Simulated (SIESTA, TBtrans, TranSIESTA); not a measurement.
# Transport through Al(111) with the stacking steps - -

A study of how the conductance of Al(111) with the stacking steps - - changes with the level of theory. The current runs along the third cell vector; the first and last atoms are layers of the leads.

Program: SIESTA 5.4.2, TranSIESTA 5.4.2 and TBtrans 5.4.2. Level of theory: PBE, numerical atomic orbitals (DZP), PseudoDojo norm-conserving files converted to PSML; other levels are named step by step, in the first sound run; inputs show where later runs differ. Results are calculated unless marked as measured.

**1. The starting structure**

The cell holds 16 atoms: 16 Al. Its edges and angles: a = 2.857 Å, b = 2.857 Å, c = 37.320 Å, α = 90.0°, β = 90.0°, γ = 60.0°. Regions: left electrode layer, 3 atoms (3 Al); scattering region, 10 atoms (10 Al); right electrode layer, 3 atoms (3 Al). The structure's axis is c.

Coordinates:

```cif
data_structure
_symmetry_space_group_name_H-M 'P 1'
_symmetry_Int_Tables_number 1
_cell_length_a 2.8567
_cell_length_b 2.8567
_cell_length_c 37.3199
_cell_angle_alpha 90.000
_cell_angle_beta 90.000
_cell_angle_gamma 60.000
_cell_volume 263.76
loop_
_atom_site_label
_atom_site_type_symbol
_atom_site_fract_x
_atom_site_fract_y
_atom_site_fract_z
_atom_site_occupancy
Al1 Al 0.00000 0.00000 0.03125 1
Al2 Al 0.33333 0.33333 0.09375 1
Al3 Al 0.66667 0.66667 0.15625 1
Al4 Al 0.00000 0.00000 0.21875 1
Al5 Al 0.33333 0.33333 0.28125 1
Al6 Al 0.66667 0.66667 0.34375 1
Al7 Al 0.33333 0.33333 0.40625 1
Al8 Al 0.00000 0.00000 0.46875 1
Al9 Al 0.33333 0.33333 0.53125 1
Al10 Al 0.66667 0.66667 0.59375 1
Al11 Al 0.00000 0.00000 0.65625 1
Al12 Al 0.33333 0.33333 0.71875 1
Al13 Al 0.66667 0.66667 0.78125 1
Al14 Al 0.00000 0.00000 0.84375 1
Al15 Al 0.33333 0.33333 0.90625 1
Al16 Al 0.66667 0.66667 0.96875 1
```

**2. Bulk run of the lead**

The half-infinite leads enter through self-energies, which come from the Hamiltonian of one bulk principal layer. This run also gives the lead's Fermi level, to which the junction is matched.

File ELEC.fdf:

```
SystemLabel ELEC
NumberOfAtoms 3
NumberOfSpecies 1
%block ChemicalSpeciesLabel
  1 13 Al
%endblock ChemicalSpeciesLabel
LatticeConstant 1.0 Ang
%block LatticeVectors
  2.856711 0.000000 0.000000
  1.428356 2.473985 0.000000
  0.000000 0.000000 6.997485
%endblock LatticeVectors
AtomicCoordinatesFormat Ang
%block AtomicCoordinatesAndAtomicSpecies
  0.000000 0.000000 1.166248 1
  1.428356 0.824662 3.498743 1
  2.856711 1.649323 5.831238 1
%endblock AtomicCoordinatesAndAtomicSpecies
XC.Functional GGA
XC.Authors PBE
PAO.BasisSize DZP
PAO.EnergyShift 0.01 Ry
PAO.SplitNorm 0.15
Mesh.Cutoff 250 Ry
ElectronicTemperature 300 K
Spin non-polarized
MaxSCFIterations 200
SCF.MustConverge true
SCF.DM.Tolerance 0.0001
SCF.H.Tolerance 0.001 eV
SCF.Mixer.Method Pulay
SCF.Mixer.Weight 0.05
SCF.Mixer.History 10
WriteMullikenPop 1
%block kgrid.MonkhorstPack
  10 0 0 0.0
  0 10 0 0.0
  0 0 14 0.0
%endblock kgrid.MonkhorstPack
Diag.ParallelOverK true
TS.HS.Save true
TS.DE.Save true
```

The run is started by

```
OMP_NUM_THREADS=1 mpirun -n 4 siesta ELEC.fdf > dzp.lead.out
```

Log:

```text
[set-up: chosen lines alone; mixer, timer, moment and ruler lines and repeats of a warning are left out throughout]
                           *  WELCOME TO SIESTA  *
reinit: Reading from file ELEC.fdf
reinit: System Label: ELEC
%block PAO.Basis                 # Define Basis set
# WARNING: This information might be incomplete!
Al                    2                    # Species label, number of l-shells
 n=3   0   2                         # n, l, Nzeta
   6.130      4.449
   1.000      1.000
 n=3   1   2 P   1                   # n, l, Nzeta, Polarization, NzetaPol
   7.969      5.883
   1.000      1.000
%endblock PAO.Basis
siesta: System type = bulk
initatomlists: Number of atoms, orbitals, and projectors:      3    39    54
redata: Spin configuration                          = none
redata: Mesh Cutoff                                 =   250.0000 Ry
redata: Max. number of SCF Iter                     =      200
Total number of electrons:     9.000000
siesta: k-grid: Number of k-points = 760
Attempting to read DM from file... Failed...
InitMesh: MESH = 24 x 24 x 72 = 41472
InitMesh: Mesh cutoff (required, used) =   250.000   260.094 Ry
[...]
iscf     Eharris(eV)        E_KS(eV)     FreeEng(eV)     dDmax    Ef(eV) dHmax(eV)
   scf:    1     -180.318969     -188.918706     -188.922115  1.649283 -4.521810  0.068800
   scf:    2     -188.919394     -188.919050     -188.922473  0.001821 -4.523601  0.065170
   scf:    3     -188.924782     -188.921995     -188.925636  0.031038 -4.556494  0.000703
   scf:    4     -188.922000     -188.921998     -188.925637  0.000237 -4.556341  0.000386
   scf:    5     -188.921997     -188.921998     -188.925637  0.000096 -4.556572  0.000046
SCF Convergence by DM+H criterion
max |DM_out - DM_in|         :     0.0000958311
max |H_out - H_in|      (eV) :     0.0000460933
SCF cycle converged after 5 iterations
[...]
siesta: E_KS(eV) =             -188.9220
[...]
Max    0.000001    constrained
[...]
siesta: Final energy (eV):
siesta:  Band Struct. =     -82.033677
siesta:       Kinetic =      69.323179
siesta:       Hartree =       0.282152
siesta:         Edftu =       0.000000
siesta:       Eso     =       0.000000
siesta:    Ext. field =       0.000000
siesta:         Exch. =     -75.419854
siesta:         Corr. =     -12.986042
siesta:     Bulk bias =       0.000000
siesta:   Exch.-corr. =     -88.405896
siesta:  Ion-electron =     -63.379743
siesta:       Ion-ion =    -106.741689
siesta:       Ekinion =       0.000000
siesta: D3 dispersion =       0.000000
siesta:         Total =    -188.921998
siesta:         Fermi =      -4.556572
[...]
WARNING: BASIS_ENTHALPY and BASIS_HARRIS_ENTHALPY files are deprecated. They will be removed in future releases.
[...]
Mulliken Atomic Populations:
Atom #   charge [q] valence [e]  Species
     1     0.000000    3.000000  Al
     2    -0.000000    3.000000  Al
     3    -0.000000    3.000000  Al
--------------------
 Total    -0.000000
[...]
Job completed
Job completed
```

Run time: 8.1 s. Hardware: 4 MPI ranks of Arm Neoverse V2, shared host; peak memory 0.68 GiB.

This step gave:

* free energy: -188.9256 eV
* Fermi energy: -4.557 eV
* orbitals: 39
* largest coupling past the next principal layer: 1.08e-7 eV

SIESTA lists orbital radii in bohr. The longest on the lead's atoms, 7.97 bohr, is 4.22 Å, so two such orbitals overlap up to 8.43 Å; the nearest atoms of layers two apart are 9.47 Å apart. The projectors of the pseudopotentials let the Hamiltonian reach a little farther than the overlap.

The open system couples each principal layer to its neighbours alone. The stored Hamiltonian's elements past the next layer are 1.1e-7 eV at most, small enough to leave out.

**3. Self-consistent junction, 0 V, case PBE, DZP**

This step: PBE, numerical atomic orbitals (DZP), PseudoDojo norm-conserving files converted to PSML; open system by non-equilibrium Green functions (TranSIESTA 5.4.2).

The scattering region is made self-consistent with the leads attached; the density comes from a contour in the complex plane, and the charge is free to flow in or out.

File DEV.fdf:

```
SystemLabel DEV
NumberOfAtoms 16
NumberOfSpecies 1
%block ChemicalSpeciesLabel
  1 13 Al
%endblock ChemicalSpeciesLabel
LatticeConstant 1.0 Ang
%block LatticeVectors
  2.856711 0.000000 0.000000
  1.428356 2.473985 0.000000
  0.000000 0.000000 37.319921
%endblock LatticeVectors
AtomicCoordinatesFormat Ang
%block AtomicCoordinatesAndAtomicSpecies
  0.000000 0.000000 1.166248 1
  1.428356 0.824662 3.498743 1
  2.856711 1.649323 5.831238 1
  0.000000 0.000000 8.163733 1
  1.428356 0.824662 10.496228 1
  2.856711 1.649323 12.828723 1
  1.428356 0.824662 15.161218 1
  0.000000 0.000000 17.493713 1
  1.428356 0.824662 19.826208 1
  2.856711 1.649323 22.158703 1
  0.000000 0.000000 24.491198 1
  1.428356 0.824662 26.823694 1
  2.856711 1.649323 29.156189 1
  0.000000 0.000000 31.488684 1
  1.428356 0.824662 33.821179 1
  2.856711 1.649323 36.153674 1
%endblock AtomicCoordinatesAndAtomicSpecies
XC.Functional GGA
XC.Authors PBE
PAO.BasisSize DZP
PAO.EnergyShift 0.01 Ry
PAO.SplitNorm 0.15
Mesh.Cutoff 250 Ry
ElectronicTemperature 300 K
Spin non-polarized
MaxSCFIterations 200
SCF.MustConverge true
SCF.DM.Tolerance 0.002
SCF.H.Tolerance 0.03 eV
TS.SCF.DM.Tolerance 0.0001
TS.SCF.H.Tolerance 2.205e-04 Ry
SCF.Mixer.Method Pulay
SCF.Mixer.Weight 0.05
SCF.Mixer.History 10
WriteMullikenPop 1
%block kgrid.MonkhorstPack
  10 0 0 0.0
  0 10 0 0.0
  0 0 2 0.0
%endblock kgrid.MonkhorstPack
%block TS.Elecs
  Left
  Right
%endblock TS.Elecs
%block TS.Elec.Left
  HS ELEC.TSHS
  DM-init bulk
  chemical-potential Left
  semi-inf-direction -A3
  electrode-position 1
  bulk true
  Eta 0.0001 eV
  Out-of-core true
  tbt.Out-of-core false
%endblock TS.Elec.Left
%block TS.Elec.Right
  HS ELEC.TSHS
  DM-init bulk
  chemical-potential Right
  semi-inf-direction +A3
  electrode-position end -1
  bulk true
  Eta 0.0001 eV
  Out-of-core true
  tbt.Out-of-core false
%endblock TS.Elec.Right
%block TS.ChemPots
  Left
  Right
%endblock TS.ChemPots
%block TS.ChemPot.Left
  mu V/2
  contour.eq
    begin
      C-Left
      T-Left
    end
%endblock TS.ChemPot.Left
%block TS.Contour.C-Left
  part circle
  from -30.0 eV + V/2 to -10 kT + V/2
  points 25
  method g-legendre
%endblock TS.Contour.C-Left
%block TS.Contour.T-Left
  part tail
  from prev to inf
  points 10
  method g-fermi
%endblock TS.Contour.T-Left
%block TS.ChemPot.Right
  mu -V/2
  contour.eq
    begin
      C-Right
      T-Right
    end
%endblock TS.ChemPot.Right
%block TS.Contour.C-Right
  part circle
  from -30.0 eV - V/2 to -10 kT - V/2
  points 25
  method g-legendre
%endblock TS.Contour.C-Right
%block TS.Contour.T-Right
  part tail
  from prev to inf
  points 10
  method g-fermi
%endblock TS.Contour.T-Right
TS.Elecs.Neglect.Principal true
TS.Contours.Eq.Pole 2.5 eV
%block TS.Contours.nEq
  neq
%endblock TS.Contours.nEq
%block TS.Contour.nEq.neq
  part line
  from -|V|/2 - 5 kT to |V|/2 + 5 kT
  delta 0.02 eV
  method mid-rule
%endblock TS.Contour.nEq.neq
Diag.ParallelOverK true
SaveElectrostaticPotential true
DM.UseSaveDM true
SolutionMethod transiesta
TS.Voltage 0 eV
TS.SCF.dQ.Converge false
TS.Contours.nEq.Eta 0.005 eV
```

The run is started by

```
OMP_NUM_THREADS=1 mpirun -n 4 siesta DEV.fdf > dzp.scf0.out
```

Log:

```text
[set-up: chosen lines alone; mixer, timer, moment and ruler lines and repeats of a warning are left out throughout]
                           *  WELCOME TO SIESTA  *
reinit: Reading from file DEV.fdf
reinit: System Label: DEV
# WARNING: This information might be incomplete!
siesta: System type = bulk
initatomlists: Number of atoms, orbitals, and projectors:     16   208   288
redata: Spin configuration                          = none
redata: Mesh Cutoff                                 =   250.0000 Ry
redata: Max. number of SCF Iter                     =      200
Total number of electrons:    48.000000
siesta: k-grid: Number of k-points = 116
Electrode: Left has very few k-points in the semi-infinite direction, at least 20 is recommended.
ts: Voltage                                         =    0.0000 Volts
ts: Electronic temperature                          =  300.000000 K
ts: Solution method                                 =    BTD
ts:           >> Electrodes <<
ts: >> Left
ts:   Semi-infinite direction for electrode         = negative wrt. E3
ts:   Chemical shift                                =    0.000000 eV
ts:   Electronic temperature                        =  300.000000 K
ts:   Bulk H, S in electrode region                 =    T
ts: >> Right
ts:   Semi-infinite direction for electrode         = positive wrt. E3
ts:   Chemical shift                                =    0.000000 eV
ts:   Electronic temperature                        =  300.000000 K
ts:   Bulk H, S in electrode region                 =    T
ts:            >> Residual contour <<
ts:    Number of poles                              =   16
ts:          >> Equilibrium contour <<
 Left principal cell is extending out with 384 elements:
    Atom 3 connects with atom 1
    Orbital 37 connects with orbital 11
    Hamiltonian value: |H(37,6368)|@R=2 =  0.108E-06 eV
    Overlap          :  S(37,6368)|@R=2 =   0.00
 Right principal cell is extending out with 384 elements:
    Atom 1 connects with atom 3
    Orbital 11 connects with orbital 37
    Hamiltonian value: |H(11,9826)|@R=-2 =  0.108E-06 eV
    Overlap          :  S(11,9826)|@R=-2 =   0.00
Attempting to read DM, EDM from TSDE file... Failed...
Attempting to read DM from file... Failed...
transiesta: Initialization run using siesta
InitMesh: MESH = 24 x 24 x 360 = 207360
InitMesh: Mesh cutoff (required, used) =   250.000   257.173 Ry
[...]
iscf     Eharris(eV)        E_KS(eV)     FreeEng(eV)     dDmax    Ef(eV) dHmax(eV)
   scf:    1     -960.974039    -1007.321542    -1007.339548  1.652444 -4.544737  8.372904
   scf:    2     -964.003648     -994.132588     -994.151735  0.011764 -4.409986 66.410826
   scf:    3    -1009.296528    -1007.462560    -1007.482401  0.011603 -4.542369  5.560324
   scf:    4    -1007.561575    -1007.532667    -1007.552066  0.001757 -4.548225  2.959152
   scf:    5    -1007.509593    -1007.522240    -1007.541770  0.006241 -4.600318  3.607788
   scf:    6    -1007.591128    -1007.568106    -1007.587748  0.023813 -4.834726  0.783266
   scf:    7    -1007.564790    -1007.569562    -1007.589189  0.003725 -4.876578  0.567059
   scf:    8    -1007.569985    -1007.569838    -1007.589458  0.000737 -4.869055  0.430993
   scf:    9    -1007.563955    -1007.569229    -1007.588865  0.002581 -4.844736  0.613091
   scf:   10    -1007.554512    -1007.567023    -1007.586604  0.000706 -4.854480  0.944228
   scf:   11    -1007.571362    -1007.569507    -1007.589098  0.000175 -4.851763  0.571194
   scf:   12    -1007.570112    -1007.569820    -1007.589416  0.000115 -4.852592  0.500452
   scf:   13    -1007.570832    -1007.570854    -1007.590470  0.000103 -4.850627  0.004743
SCF Convergence by DM+H criterion
max |DM_out - DM_in|         :     0.0001034380
max |H_out - H_in|      (eV) :     0.0047425173
SCF cycle converged after 13 iterations
[...]
*  WELCOME TO TRANSIESTA  *
[...]
transiesta: Initializing bulk DM in electrodes.
[...]
transiesta: Charge distribution, target =     48.00000
Total charge                  [Q]  :     48.00132
Device                        [D]  :     29.02946
Left                          [E1] :     8.03303
Left                 / device [C1] :     0.97144
Right                         [E2] :     8.03303
Right                / device [C2] :     0.96739
Other                         [O]  :      0.96697
Excess charge                [dQ]  :  1.32164E-03
ts-q:         D        E1        C1        E2        C2         dQ
ts-q:    28.994     8.033     0.981     8.033     0.919 -0.730E-01
[...]
iscf     Eharris(eV)        E_KS(eV)     FreeEng(eV)     dDmax    Ef(eV) dHmax(eV)
ts-scf:    1    -1198.109077    -1199.134162    -1199.134162  0.018344 -4.850627  4.268191
ts-q:   275.891     8.033  -492.502     8.033     1.211 -0.246E+03
ts-scf:    2  5871970.938977  2097809.593668  2097809.593668413.003938 -4.850627**********
ts-q:    29.221     8.033     1.020     8.033     1.200  0.474E+00
ts-scf:    3   -10637.947294    -1190.322272    -1190.322272413.007986 -4.850627 49.347024
ts-q:    29.448     8.033     1.102     8.033     1.161  0.745E+00
ts-scf:    4    -1211.294284    -1201.893029    -1201.893029  0.230535 -4.850627 30.059991
ts-q:    29.150     8.033     0.946     8.033     0.980  0.109E+00
ts-scf:    5    -1193.813446    -1200.749022    -1200.749022  0.142355 -4.850627  3.913897
[... further lines left out ...]
ts-q:    29.042     8.033     0.971     8.033     0.966  0.117E-01
ts-scf:   15    -1200.019391    -1200.104332    -1200.104332  0.002478 -4.850627  0.631965
ts-q:    29.039     8.033     0.971     8.033     0.967  0.959E-02
ts-scf:   16    -1200.066672    -1200.086001    -1200.086001  0.000652 -4.850627  0.498203
ts-q:    29.031     8.033     0.969     8.033     0.966 -0.919E-03
ts-scf:   17    -1199.856978    -1199.974419    -1199.974419  0.002232 -4.850627  0.018393
ts-q:    29.032     8.033     0.970     8.033     0.966  0.116E-02
ts-scf:   18    -1200.020535    -1199.997198    -1199.997198  0.001171 -4.850627  0.102626
ts-q:    29.033     8.033     0.970     8.033     0.966  0.201E-02
ts-scf:   19    -1200.013247    -1200.005098    -1200.005098  0.000593 -4.850627  0.133289
ts-q:    29.031     8.033     0.970     8.033     0.966 -0.841E-03
ts-scf:   20    -1199.939823    -1199.972967    -1199.972967  0.000661 -4.850627  0.006021
ts-q:    29.031     8.033     0.969     8.033     0.966 -0.809E-03
ts-scf:   21    -1199.972280    -1199.972619    -1199.972619  0.000141 -4.850627  0.008527
ts-q:    29.031     8.033     0.969     8.033     0.966 -0.703E-03
ts-scf:   22    -1199.974931    -1199.973761    -1199.973761  0.000205 -4.850627  0.024630
ts-q:    29.031     8.033     0.969     8.033     0.966 -0.446E-03
ts-scf:   23    -1199.978389    -1199.976042    -1199.976042  0.000115 -4.850627  0.016537
ts-q:    29.031     8.033     0.969     8.033     0.966 -0.412E-03
ts-scf:   24    -1199.976588    -1199.976310    -1199.976310  0.000068 -4.850627  0.019458
ts-q:    29.031     8.033     0.969     8.033     0.966 -0.730E-03
ts-scf:   25    -1199.967396    -1199.971901    -1199.971901  0.000228 -4.850627  0.011146
ts-q:    29.031     8.033     0.969     8.033     0.966 -0.668E-03
ts-scf:   26    -1199.972890    -1199.972387    -1199.972387  0.000085 -4.850627  0.002066
SCF Convergence by DM+H criterion
max |DM_out - DM_in|         :     0.0000853183
max |H_out - H_in|      (eV) :     0.0020664843
     Q(TS) - Q(dev)          :    -0.0006683266
SCF cycle converged after 26 iterations
[...]
siesta: E_KS(eV) =            -1007.5556
[...]
Max    0.220874    constrained
[...]
Max    0.062235    constrained
[...]
transiesta: Charge distribution, target =     48.00000
Total charge                  [Q]  :     47.99933
Device                        [D]  :     29.03098
Left                          [E1] :     8.03303
Left                 / device [C1] :     0.96928
Right                         [E2] :     8.03303
Right                / device [C2] :     0.96605
Other                         [O]  :      0.96697
Excess charge                [dQ]  : -6.68327E-04
[...]
siesta: Final energy (eV):
siesta:  Band Struct. =    -450.942797
siesta:       Kinetic =     369.680879
siesta:       Hartree =     -11.956169
siesta:         Edftu =       0.000000
siesta:       Eso     =       0.000000
siesta:    Ext. field =       0.000000
siesta:         Exch. =    -402.224427
siesta:         Corr. =     -69.262861
siesta:     Bulk bias =       0.000000
siesta:   Exch.-corr. =    -471.487288
siesta:  Ion-electron =    -324.510397
siesta:       Ion-ion =    -569.282673
siesta:       Ekinion =       0.000000
siesta: D3 dispersion =       0.000000
siesta:         Total =   -1007.555648
ts:         E-dN  =       0.000000
ts:     Band Stru =    -292.122509
ts:       Kinetic =     236.806168
ts:      Ion-elec =    -384.052426
ts:         Total =   -1199.972387
siesta:         Fermi =      -4.850627
siesta: Atomic forces (eV/Ang):
siesta:      1   -0.000000    0.000000    0.001161
siesta:      2   -0.000001   -0.000000   -0.007014
siesta:      3    0.000000   -0.000001   -0.220874
siesta:      4    0.000000    0.000001    0.048482
siesta:      5   -0.000001   -0.000000   -0.059997
siesta:      6    0.000002    0.000002    0.037602
siesta:      7   -0.000001   -0.000000    0.000934
siesta:      8   -0.000001   -0.000001   -0.038001
siesta:      9   -0.000001   -0.000001    0.062235
siesta:     10    0.000001    0.000000   -0.057612
siesta:     11   -0.000000   -0.000000    0.017033
siesta:     12   -0.000001   -0.000001    0.005442
siesta:     13    0.000001    0.000001    0.000086
siesta:     14    0.000000   -0.000001    0.210952
siesta:     15   -0.000001   -0.000000    0.001237
siesta:     16    0.000000    0.000001   -0.001398
siesta: ----------------------------------------
siesta:    Tot    0.000000    0.000000    0.000266
[...]
WARNING: BASIS_ENTHALPY and BASIS_HARRIS_ENTHALPY files are deprecated. They will be removed in future releases.
[...]
Mulliken Atomic Populations:
Atom #   charge [q] valence [e]  Species
     1     0.000005    2.999995  Al
     2     0.000303    2.999697  Al
     3    -0.001462    3.001462  Al
     4     0.011789    2.988211  Al
     5     0.001046    2.998954  Al
     6    -0.014730    3.014730  Al
     7     0.006613    2.993387  Al
     8    -0.014631    3.014631  Al
     9     0.000917    2.999083  Al
    10     0.011604    2.988396  Al
    11    -0.000948    3.000948  Al
    12     0.000030    2.999970  Al
    13    -0.000329    3.000329  Al
    14     0.000418    2.999582  Al
    15     0.000044    2.999956  Al
    16     0.000000    3.000000  Al
--------------------
 Total     0.000668
[...]
Job completed
Job completed
```

Run time: 2.3 min. Hardware: 4 MPI ranks; peak memory 1.1 GiB.

Numbers from this step:

```yaml
orbitals: 208
excess_charge_of_the_open_region: -6.68e-4 e
```

The open region is not held to a fixed charge; it ends 6.7e-4 electron under neutrality, which is small.

(Part 1 of 3 ends here.)

[Logs are printed without paths, hosts, clocks, repeated set-up lines and the standing remarks that a program may print on its own settings, such as how far it seeks lower states.]

[Hosts, paths, dates, database ids (printed as entryN), source tags and the programs' standing remarks are cut or masked in the printed files.]

[The hand estimate by Mott's formula is printed only where it lies within 25 % of the full integral.]
